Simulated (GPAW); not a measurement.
Two runs on GaBi (honeycomb monolayer).

The cell holds 2 atoms: 1 Ga and 1 Bi. Its edges and angles: a = 4.394 Å, b = 4.394 Å, c = 11.400 Å, α = 90.0°, β = 90.0°, γ = 120.0°. Vacuum lies along c.

```xyz
2
Lattice="4.3943 0.0000 0.0000 -2.1972 3.8056 0.0000 0.0000 0.0000 11.4000" Properties=species:S:1:pos:R:3
Ga    0.0000    2.5371    5.3221
Bi    2.1972    1.2685    6.0778
```

The structure was relaxed with LDA. The runs that relaxed it are not among those shown. Spin-orbit coupling is left out unless a run names it.

The first (GPAW, one-shot HSE06 on LDA, PAW, 6×6×1 mesh, static) moved the gap on the mesh from 0.20 eV to 0.71 eV.

Question: What gap does the second give (GPAW, G0W0 on LDA, extrapolated in the cutoff, PAW, 6×6×1 mesh, screening to 80 eV, full frequency, Hilbert transform)?

0.92 eV, that is +0.21 eV from the first. The hybrid holds a fixed share of exchange, while G0W0 computes the screening of this system.

These stock PAW sets were not made for GW; the filled d or f shell of Ga lies in the frozen core, which bears on start and correction.

In the G0W0, extrapolated in the cutoff run levels were corrected at 1 k point alone, so a gap called «on the mesh» is the least over those, and an edge elsewhere would be missed.

Wall times in the study that this comes from, which may hold more runs than are used here (GPAW, GaBi, 2 atoms, cutoff 450 eV), all on 4 MPI ranks of Arm Neoverse V1, shared host:

| run | level | k-mesh | bands | screening cutoff | frequencies | wall time |
| --- | --- | --- | --- | --- | --- | --- |
| SCF | LDA | 9×9×1 | – | – | – | 6.9 s |
| states at fixed density | LDA | 6×6×1 | 319 | – | – | 2.7 min |
| hybrid levels | HSE06 on LDA | 6×6×1 | – | – | – | 3.5 s |
| G0W0 | LDA | 6×6×1 | – | 80 eV | full frequency | 4.5 min |

Each time is that of one step. Some steps read the files of earlier runs, which need not all be listed here.

[Paths, hosts, dates, memory and timing lines, banners, echoed tables and standing remarks are left out of the program output.]

[Logs are printed without paths, hosts, clocks, repeated set-up lines and the standing remarks that a program may print on its own settings, such as how far it seeks lower states.]

[Runs of the session that timed out or met a known fault of the program may be left out.]

[Hosts, paths, dates, database ids (printed as entryN), source tags and the programs' standing remarks are cut or masked in the printed files.]
